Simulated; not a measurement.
# H-type TiBr2 bilayer (3R stacking) in a perpendicular field

Aim: how the H-type TiBr2 bilayer (3R stacking) screens a field along its normal, and what the field does to its bands. A positive field points along +c.

Calculated with an electronic-structure code; plane-wave DFT, PBE-D3(BJ), built-in PAW, in the first sound run; inputs show where later runs differ.

### Step 1. Set-up

The cell holds 6 atoms: 4 Br and 2 Ti. Its edges and angles: a = 3.614 Å, b = 3.614 Å, c = 51.603 Å, α = 90.0°, β = 90.0°, γ = 120.0°. Regions: layer 1: 2H-TiBr2, 3 atoms (2 Br and 1 Ti); layer 2: 2H-TiBr2, 3 atoms (2 Br and 1 Ti). Vacuum lies along c.

### Step 2. Relaxation

The starting cell is a guess, so the in-plane lattice and the atoms are relaxed first, with the slab cut off from its images along the normal.

input.yaml reads:

```yaml
crystal:
  lattice:
    - [3.61416, 0.0, 0.0]
    - [-1.80708, 3.1299543733, 0.0]
    - [0.0, 0.0, 51.6032940707]
  atoms:
    - { symbol: Br, position: [0.3333333333, 0.6666666667, 0.4001682523] }
    - { symbol: Ti, position: [0.0, 0.0, 0.4345812399] }
    - { symbol: Br, position: [0.3333333333, 0.6666666667, 0.4689942274] }
    - { symbol: Br, position: [0.6666666667, 0.3333333333, 0.5310057726] }
    - { symbol: Ti, position: [0.3333333333, 0.6666666667, 0.5654187601] }
    - { symbol: Br, position: [0.6666666667, 0.3333333333, 0.5998317477] }
  periodic: [true, true, false]
kpoints:
  mp_grid: { grid: [12, 12, 1] }
hamiltonian:
  xc: pbe
  dispersion: d3bj
scf:
  occupations: { method: fermi_dirac, width: 0.05 }
  convergence: { dr2_threshold: 1.0e-09 }
relax:
  f_tol: 0.004
  max_steps: 90
  cell: {}
output:
  write_potential: true
  write_density: true
  volumetric_format: npy
```

On the command line:

```console
$ dft run input.yaml --threads 4 --pin off --max-ram 12288MiB --backend cpu --events-out ev --progress --plain --runs-dir out
```

Numbers of over 12 decimals in the logs are rounded to 6 here.

What it wrote:

```text
Warning: relax.cell: scf.convergence.dr2_threshold = 1e-9 eV is looser than the 1.45552021194e-10 eV advised for a relaxation that steers and ends on the stress (1e-10 eV for each atom of the cell: 6, times the square of relax.cell.stress_2d_tol = 0.05 N/m over 20.3 Å (the atoms' height at the walk's start and 5 Å past either face), 2.463e-2 GPa, over a crystal's default 0.05). What an SCF threshold leaves in a stress goes as its square root, and in the free energy as the threshold itself, and one threshold admits the most on a small cell: [figures from the program's tests cut] Set scf.convergence.dr2_threshold to 1.45552021194e-10 eV or tighter. [rest of the remark cut]
Engine: dft, x86_64-unknown-linux-gnu
Pseudopotentials: kind: paw
Pseudopotential: Br, paw, valence charge 7, recommended cutoff 420 eV (normal), Br.paw
Pseudopotential: Ti, paw, valence charge 12, recommended cutoff 420 eV (normal), Ti.paw
Functional definition: PBE
  parameter kappa = 0.804
  parameter beta = 0.066725
  exchange = pbe_x(kappa = kappa, mu = beta*pi^2/3)
  correlation = pbe_c(beta = beta)
Crystal: 6 atoms, lattice volume = 583.745 Å³
Basis set: ecut = 420 eV, 11249 PW (Γ), exchange–correlation on 50×50×720 points (8 copies of the dense FFT grid, shifted against one another)
Bands: 32, of which v1, the nominal top of the filled ones, is band 26 counted from 1 (25 counted from 0)
Symmetry: 6 space group operations
Space group: P3m1 (ITA 156), of the structure as read, at distance tolerance 8.4e-5 Å
k-points: 19 of 144 (time reversal used)
Non-local potential: Br, projectors of the file, l = 0: 2, l = 1: 2, l = 2: 2
Non-local potential: Ti, projectors of the file, l = 0: 3, l = 1: 2, l = 2: 3, l = 3: 1
PAW form: soft (Blöchl's): semilocal exchange-correlation on the pseudo side does not see the compensation charge
PAW one-centre angular grid: Br, 110 points (default); XC on 64 Gauss nodes
PAW one-centre angular grid: Ti, 590 points (default); XC on 64 Gauss nodes
Initial density: superposition of atomic densities (neutral atoms: chi_scale 0, normalization atom), corrected by the library's trained network
Initial wavefunctions: pseudopotential atomic-orbital guess
Functional: x = pbe(κ = 0.804, μ = 0.219515), c = pbe(β = 0.066725)
SCF iter   1: F=—  HF=-16140.069287 eV  |F-HF|=—  |Δ(HF+E_count)|=         —  Δρ=2.04e-3  dr2=1.71e-2  ethr=1.77e-3  ⟨swp⟩=13.5  Hψ=3829  notcnv=0
preconditioner: auto → Resta (q_TF=auto, 1.823 Å⁻¹)  ε∞=2.4  [insulator: Δε(μ)=0.588 eV  Ē_g=7.701 eV  σ=0.050 eV  W_gap=0.99  n_scr=28 (ndim 8)  ℏωp=9.2 eV  f_vac=0.727  D(μ)=0.02/eV (n_scr^D=0)  ε∞_Penn≈2.4  vacuum switching on, ρ_ref=4.3e-3 e/Å³]
SCF iter   2: F=—  HF=-16140.073542 eV  |F-HF|=—  |Δ(HF+E_count)|=   4.25e-3  Δρ=9.91e-4  dr2=3.23e-3  ethr=3.29e-5  ⟨swp⟩=3.1  Hψ=1516  notcnv=0
SCF iter   3: F=—  HF=-16140.076749 eV  |F-HF|=—  |Δ(HF+E_count)|=   3.21e-3  Δρ=6.51e-4  dr2=4.18e-3  ethr=6.21e-6  ⟨swp⟩=4.1  Hψ=1496  notcnv=0  defer=1
SCF iter   4: F=—  HF=-16140.076428 eV  |F-HF|=—  |Δ(HF+E_count)|=   3.21e-4  Δρ=2.00e-4  dr2=1.61e-4  ethr=6.21e-6  ⟨swp⟩=2.4  Hψ=1036  notcnv=0
SCF iter   5: F=—  HF=-16140.076612 eV  |F-HF|=—  |Δ(HF+E_count)|=   1.84e-4  Δρ=5.52e-5  dr2=2.24e-5  ethr=3.11e-7  ⟨swp⟩=3.5  Hψ=1238  notcnv=0  defer=1
SCF iter   6: F=—  HF=-16140.076614 eV  |F-HF|=—  |Δ(HF+E_count)|=   1.93e-6  Δρ=2.48e-5  dr2=5.15e-6  ethr=4.32e-8  ⟨swp⟩=3.1  Hψ=1231  notcnv=0
SCF iter   7: F=—  HF=-16140.076619 eV  |F-HF|=—  |Δ(HF+E_count)|=   4.96e-6  Δρ=7.82e-6  dr2=4.84e-7  ethr=9.91e-9  ⟨swp⟩=2.6  Hψ=1032  notcnv=0
SCF iter   8: F=—  HF=-16140.076655 eV  |F-HF|=—  |Δ(HF+E_count)|=   3.60e-5  Δρ=3.71e-6  dr2=1.67e-7  ethr=9.32e-10  ⟨swp⟩=3.1  Hψ=1195  notcnv=0
SCF iter   9: F=—  HF=-16140.076655 eV  |F-HF|=—  |Δ(HF+E_count)|=   5.75e-8  Δρ=1.33e-6  dr2=6.29e-9  ethr=3.21e-10  ⟨swp⟩=2.7  Hψ=1089  notcnv=0
SCF iter  10: F=-16140.076655 eV  HF=-16140.076655 eV  |F-HF|=4.90e-9  |Δ(HF+E_count)|=   7.49e-9  Δρ=3.79e-7  dr2=7.19e-10  ethr=1.92e-12  ⟨swp⟩=12.2  Hψ=5085  notcnv=0
SCF 1 converged in 10 iterations: F = -16140.076655 eV  dr2 = 7.19e-10
  greatest PAW one-centre occupation: 0.999 electrons in one spin orbital (limit 2), on the Ti atom at site 4 (counted from 0), in its partial waves of l = 0
relax step   1: F+E_penalty+E_count = -16140.07665539 eV  Δ(F+E_penalty+E_count) = +0.000e0 eV  max|allowed force component| = 1.007e0 eV/Å  Δτ_max = 0.0000 Å  P = -10.268 N/m  Ω = 583.745 Å³  fix = [c, alpha, beta]  reactions: c -0.000 N/m  (10 SCF iters, accepted)
Crystal: 6 atoms, lattice volume = 541.777 Å³
Basis set: ecut = 420 eV, 10559 PW (Γ), exchange–correlation on 50×50×720 points (8 copies of the dense FFT grid, shifted against one another)
Initial density: handed on by an earlier stage of this run
Initial wavefunctions: those handed on with the density
iter 1 solved again at ethr=2.57e-3 eV; its pass at ethr=3.10e-3 eV (dr2=1.34e0 eV) is discarded
SCF iter   1: F=—  HF=-16140.685777 eV  |F-HF|=—  |Δ(HF+E_count)|=         —  Δρ=9.19e-3  dr2=1.34e0  ethr=2.57e-3  ⟨swp⟩=1.2  Hψ=5139  notcnv=0
preconditioner: auto → Resta (q_TF=auto, 1.846 Å⁻¹)  ε∞=2.4  [insulator: Δε(μ)=0.624 eV  Ē_g=8.191 eV  σ=0.050 eV  W_gap=1.00  n_scr=30 (ndim 8)  ℏωp=9.6 eV  f_vac=0.734  D(μ)=0.00/eV (n_scr^D=0)  ε∞_Penn≈2.4  vacuum switching on, ρ_ref=4.9e-3 e/Å³]
SCF iter   2: F=—  HF=-16140.591183 eV  |F-HF|=—  |Δ(HF+E_count)|=   9.46e-2  Δρ=8.49e-3  dr2=6.39e-1  ethr=2.57e-3  ⟨swp⟩=4.2  Hψ=1323  notcnv=0
SCF iter   3: F=—  HF=-16140.460367 eV  |F-HF|=—  |Δ(HF+E_count)|=   1.31e-1  Δρ=1.94e-3  dr2=1.60e-2  ethr=1.23e-3  ⟨swp⟩=3.7  Hψ=1177  notcnv=0
SCF iter   4: F=—  HF=-16140.462307 eV  |F-HF|=—  |Δ(HF+E_count)|=   1.94e-3  Δρ=1.12e-3  dr2=1.15e-2  ethr=3.07e-5  ⟨swp⟩=3.0  Hψ=1442  notcnv=0
SCF iter   5: F=—  HF=-16140.460435 eV  |F-HF|=—  |Δ(HF+E_count)|=   1.87e-3  Δρ=1.94e-4  dr2=3.24e-4  ethr=2.21e-5  ⟨swp⟩=3.8  Hψ=1329  notcnv=0
SCF iter   6: F=—  HF=-16140.460462 eV  |F-HF|=—  |Δ(HF+E_count)|=   2.73e-5  Δρ=5.71e-5  dr2=1.23e-4  ethr=6.22e-7  ⟨swp⟩=3.2  Hψ=1241  notcnv=0
SCF iter   7: F=—  HF=-16140.460442 eV  |F-HF|=—  |Δ(HF+E_count)|=   2.00e-5  Δρ=2.74e-5  dr2=7.09e-6  ethr=2.37e-7  ⟨swp⟩=2.6  Hψ=927  notcnv=0
SCF iter   8: F=—  HF=-16140.460493 eV  |F-HF|=—  |Δ(HF+E_count)|=   5.08e-5  Δρ=1.22e-5  dr2=2.16e-6  ethr=1.36e-8  ⟨swp⟩=3.1  Hψ=1215  notcnv=0
SCF iter   9: F=—  HF=-16140.460534 eV  |F-HF|=—  |Δ(HF+E_count)|=   4.08e-5  Δρ=7.28e-6  dr2=7.44e-7  ethr=4.15e-9  ⟨swp⟩=2.4  Hψ=852  notcnv=0
[...]
SCF iter  11: F=-16140.688447 eV  HF=-16140.688447 eV  |F-HF|=6.38e-10  |Δ(HF+E_count)|=   3.36e-9  Δρ=2.64e-7  dr2=7.54e-10  ethr=1.92e-12  ⟨swp⟩=12.0  Hψ=5106  notcnv=0
SCF 3 converged in 11 iterations: F = -16140.688447 eV  dr2 = 7.54e-10
relax step   3: F+E_penalty+E_count = -16140.68844656 eV  Δ(F+E_penalty+E_count) = -2.279e-1 eV  max|allowed force component| = 1.707e-1 eV/Å  Δτ_max = 0.1916 Å  P = -0.161 N/m  Ω = 520.836 Å³  energy of the carried Pulay correction = +1.340e-3 eV  fix = [c, alpha, beta]  reactions: c -0.000 N/m  (11 SCF iters, accepted)
[...]
relax step   4: F+E_penalty+E_count = -16140.69412651 eV  Δ(F+E_penalty+E_count) = -5.680e-3 eV  max|allowed force component| = 1.921e-2 eV/Å  Δτ_max = 0.0219 Å  P = -0.005 N/m  Ω = 522.271 Å³  energy of the carried Pulay correction = +1.308e-3 eV  fix = [c, alpha, beta]  reactions: c -0.000 N/m  (10 SCF iters, accepted)
[...]
relax step   5: F+E_penalty+E_count = -16140.69419052 eV  Δ(F+E_penalty+E_count) = -6.400e-5 eV  max|allowed force component| = 2.993e-3 eV/Å  Δτ_max = 0.0119 Å  P = +0.013 N/m  Ω = 522.542 Å³  energy of the carried Pulay correction = +1.302e-3 eV  fix = [c, alpha, beta]  reactions: c +0.000 N/m  (9 SCF iters, accepted)
[...]
relax step   6: F+E_penalty+E_count = -16140.69420107 eV  Δ(F+E_penalty+E_count) = -1.055e-5 eV  max|allowed force component| = 4.455e-3 eV/Å  Δτ_max = 0.0070 Å  P = -0.009 N/m  Ω = 522.650 Å³  energy of the carried Pulay correction = +1.299e-3 eV  fix = [c, alpha, beta]  reactions: c -0.000 N/m  (9 SCF iters, accepted)
[...]
relax step   7: F+E_penalty+E_count = -16140.69420887 eV  Δ(F+E_penalty+E_count) = -7.797e-6 eV  max|allowed force component| = 2.491e-4 eV/Å  Δτ_max = 0.0018 Å  P = -0.003 N/m  Ω = 522.578 Å³  energy of the carried Pulay correction = +1.301e-3 eV  fix = [c, alpha, beta]  reactions: c -0.000 N/m  (6 SCF iters, accepted)
Basis set: ecut = 420 eV, 10181 PW (Γ), exchange–correlation on 48×48×720 points (8 copies of the dense FFT grid, shifted against one another)
Initial wavefunctions: pseudopotential atomic-orbital guess (no wavefunctions were taken with the density)
iter 1 solved again at ethr=1.33e-7 eV; its pass at ethr=3.10e-3 eV (dr2=6.94e-5 eV) is discarded
SCF iter   1: F=—  HF=-16140.692439 eV  |F-HF|=—  |Δ(HF+E_count)|=         —  Δρ=4.84e-5  dr2=1.55e-6  ethr=1.33e-7  ⟨swp⟩=7.6  Hψ=7721  notcnv=0
preconditioner: auto → Resta (q_TF=auto, 1.857 Å⁻¹)  ε∞=2.3  [insulator: Δε(μ)=0.716 eV  Ē_g=8.410 eV  σ=0.050 eV  W_gap=1.00  n_scr=30 (ndim 8)  ℏωp=9.7 eV  f_vac=0.732  D(μ)=0.00/eV (n_scr^D=0)  ε∞_Penn≈2.3  vacuum switching on, ρ_ref=5.1e-3 e/Å³]
SCF iter   2: F=—  HF=-16140.692336 eV  |F-HF|=—  |Δ(HF+E_count)|=   1.03e-4  Δρ=2.46e-5  dr2=4.84e-7  ethr=2.99e-9  ⟨swp⟩=3.4  Hψ=1425  notcnv=0
SCF iter   3: F=—  HF=-16140.692338 eV  |F-HF|=—  |Δ(HF+E_count)|=   1.51e-6  Δρ=9.78e-6  dr2=7.90e-7  ethr=9.32e-10  ⟨swp⟩=3.5  Hψ=1307  notcnv=0
SCF iter   4: F=—  HF=-16140.692337 eV  |F-HF|=—  |Δ(HF+E_count)|=   1.12e-7  Δρ=1.96e-6  dr2=5.99e-9  ethr=9.32e-10  ⟨swp⟩=2.8  Hψ=1099  notcnv=0
SCF iter   5: F=-16140.692337 eV  HF=-16140.692337 eV  |F-HF|=2.71e-10  |Δ(HF+E_count)|=   1.15e-8  Δρ=6.01e-7  dr2=5.45e-10  ethr=1.92e-12  ⟨swp⟩=13.6  Hψ=5571  notcnv=0
SCF 8 converged in 5 iterations: F = -16140.692337 eV  dr2 = 5.45e-10
relax step   8: F+E_penalty+E_count = -16140.69233740 eV  Δ(F+E_penalty+E_count) = +1.871e-3 eV  max|allowed force component| = 2.403e-4 eV/Å  Δτ_max = 0.0000 Å  P = +0.008 N/m  Ω = 522.578 Å³  fix = [c, alpha, beta]  reactions: c +0.000 N/m  stress off target by 7.97e-3 N/m on what of the cell is left free  SCF on the basis re-selected at this cell (its energy is not comparable with the rows above)  (5 SCF iters)
basis re-selected at this cell: Δ(F+E_penalty+E_count) = +1.871e-3 eV, ΔP = +0.011 N/m vs the last step (what re-selecting the basis moved, of the pressure what is left beyond the Pulay correction that the steps carried, after the strain that the cell walked since its last selection, with what the two solves' SCF thresholds leave and, on support functions, any second-order correction that the steps lacked; it is no measure of the basis error at this ecutwfc). The dense FFT grid was sized anew with the basis: this SCF ran on 24×24×360 points, the steps before it on 25×25×360, so part of this shift can come from that change (see relax.cell in the input reference). [rest of the remark cut]
WARN: The output density's exchange-correlation potential varies sharply where the density is thin. Do not read a vacuum level from v_tot or v_xc, or from such a field of the output density. On a cell that repeats whose density bears no net charge and no dipole along the vacuum's axis use v_es (v_loc + v_h of the components); under efield.dipole_correction with no amplitude use v_es + v_field, which holds any externa [...]
SCF converged after 5 iterations
Free energy (F): -16140.692337 eV
Harris-Foulkes:  -16140.692337 eV  (|F-HF|=2.71e-10)
Internal energy: -16140.692246 eV  (E = F + TS)
E sigma→0 (E₀):  -16140.692292 eV
Entropy (-TS):   -0.000091 eV (-0.015 meV/atom)
Fermi energy:    -3.514232 eV
--- Per-component energies (eV) ---
  E_band       = -1090.709079
  E_kinetic    = 1082.812577
  E_local      = -215958.937246  (includes V_loc(G=0)·N_el)
  E_nonlocal   = 300.718234
  E_hartree    = 107267.472689
  E_xc         = -1254.503465
  E_vxc        = -660.659780  (∫ρ·V_xc dr)
  E_paw        = -11083.155839  (= ΣΔE_a)
  E_vpaw       = -389.589108  (= ΣTr[D̂ρ^β])
  E_aug_tail   = 0.000211  (compensation charges beyond the density's cutoff)
  E_ewald      = 103506.830411
  E_disp       = -1.929817  (pairwise vdW)
  E_smearing   = -0.000091  (= −TS)
  E_closure    = 0.000000  (closes the sum)
  Σ components = -16140.692337   (vs F -16140.692337, Δ=0.00e0)
--- Forces (eV/Å), atoms counted from 1 ---
  atom   1  Br    -0.00000000     0.00000000     0.00012011
  atom   2  Ti     0.00000000    -0.00000000     0.00007086
  atom   3  Br     0.00000000    -0.00000000     0.00020972
  atom   4  Br    -0.00000000     0.00000000    -0.00024028
  atom   5  Ti     0.00000000    -0.00000000    -0.00004559
  atom   6  Br    -0.00000000     0.00000000    -0.00011465
  max |Σ_I F_I| component: 1.76e-7 eV/Å
--- 2D stress c σ (N/m, compression-positive) ---
        0.007972      -0.000000       0.000000
       -0.000000       0.007972       0.000000
        0.000000       0.000000       0.000000
  P = ½ c Tr σ = 0.0080 N/m
--- Band table (eV; the first three rows and the last of 19) ---
  k-point 0: bands = [... 22 lower, -6.7681, -6.7681, -4.2193, -4.0074, -2.8484, -2.8484, -2.8057, -2.8057, ... 2 higher]
  k-point 1: bands = [... 22 lower, -6.9227, -6.8746, -4.2167, -4.0521, -2.9258, -2.8684, -2.8509, -2.8051, ... 2 higher]
  k-point 2: bands = [... 22 lower, -7.1830, -7.1395, -4.2707, -4.2065, -3.0525, -2.8948, -2.8278, -2.7793, ... 2 higher]
  k-point 18: bands = [... 22 lower, -7.9411, -7.9003, -3.8591, -3.8268, -2.8017, -2.7716, -2.3443, -2.3373, ... 2 higher]
  the weakly bound empty levels are not read free of the cell's end (no_gap_told)
--- Relaxed structure (7 steps of the walk, 7 accepted, 1 SCFs on fresh bases) ---
  F+E_penalty+E_count = -16140.69233740 eV   max|allowed force component| = 2.403e-4 eV/Å   (the final SCF, on the basis selected at the relaxed cell)
  cell:  # Å, volume = 522.5783 Å³
    - [3.419571, 0, 0]
    - [-1.709786, 2.961436, 0]
    - [0, 0, 51.6032940707]
  atoms:
    - { symbol: Br, position: [0.333333, 0.666667, 0.403222] }
    - { symbol: Ti, position: [-1.6961370452991002e-17, -2.46716227690889e-17, 0.436041] }
    - { symbol: Br, position: [0.333333, 0.666667, 0.468752] }
    - { symbol: Br, position: [0.666667, 0.333333, 0.531246] }
    - { symbol: Ti, position: [0.333333, 0.666667, 0.563959] }
    - { symbol: Br, position: [0.666667, 0.333333, 0.596779] }
```

Wall time 92 s (4 threads of Intel Xeon Platinum 8259CL at 2.50GHz (Skylake/Cascade Lake), shared host); peak memory 1 GiB; 5.9 min of CPU time.

Relaxation path:

| step | energy less that of the first step (eV) | largest force component (eV/Å) | volume (Å³) |
| --- | --- | --- | --- |
| 1 | 0.0000 | 1.0067 | 583.74 |
| 2 | -0.3839 | 1.1097 | 541.78 |
| 3 | -0.6118 | 0.1707 | 520.84 |
| 4 | -0.6175 | 0.0192 | 522.27 |
| 5 | -0.6175 | 0.0030 | 522.54 |
| 6 | -0.6175 | 0.0045 | 522.65 |
| 7 | -0.6176 | 0.0002 | 522.58 |
| 8* | -0.6157 | 0.0002 | 522.58 |

Relaxation steps marked * repeat the geometry before them on a plane-wave basis chosen anew for their cell, so energy and pressure can jump there.

The run keeps the 6 symmetry operations that it works with, so distortions that break them were not tested.

| cell as run | before | after | change |
| --- | --- | --- | --- |
| a (Å) | 3.614 | 3.420 | -5.4 % |
| b (Å) | 3.614 | 3.420 | -5.4 % |

The atoms that moved most (Å, along periodic axes as changes of fractional coordinates times the final cell, across vacuum about the mean position):

| atom | dx | dy | dz | length |
| --- | --- | --- | --- | --- |
| Br1 | 0.000 | 0.000 | 0.158 | 0.158 |
| Br6 | 0.000 | 0.000 | -0.158 | 0.158 |
| Ti5 | 0.000 | 0.000 | -0.075 | 0.075 |
| Ti2 | 0.000 | 0.000 | 0.075 | 0.075 |
| Br3 | 0.000 | 0.000 | -0.012 | 0.012 |
| Br4 | 0.000 | 0.000 | 0.012 | 0.012 |

Final coordinates:

```xyz
6
Lattice="3.4196 0.0000 0.0000 -1.7098 2.9614 0.0000 0.0000 0.0000 51.6033" Properties=species:S:1:pos:R:3
Br    0.0000    1.9743   20.8076
Ti    0.0000    0.0000   22.5011
Br    0.0000    1.9743   24.1892
Br    1.7098    0.9871   27.4141
Ti    0.0000    1.9743   29.1022
Br    1.7098    0.9871   30.7958
```

The lattice constant a goes from 3.614 to 3.420 Å.

(Continued in part 2 of 4.)

[Logs are printed without paths, hosts, clocks, repeated set-up lines and the standing remarks that a program may print on its own settings, such as how far it seeks lower states.]

[Hosts, paths, dates, database ids (printed as entryN), source tags and the programs' standing remarks are cut or masked in the printed files.]

[Maps of the electrostatic potential energy from the program leave out the sawtooth potential of an applied field or a dipole correction, so their vacuum need not be flat; planar profiles and work functions include it.]
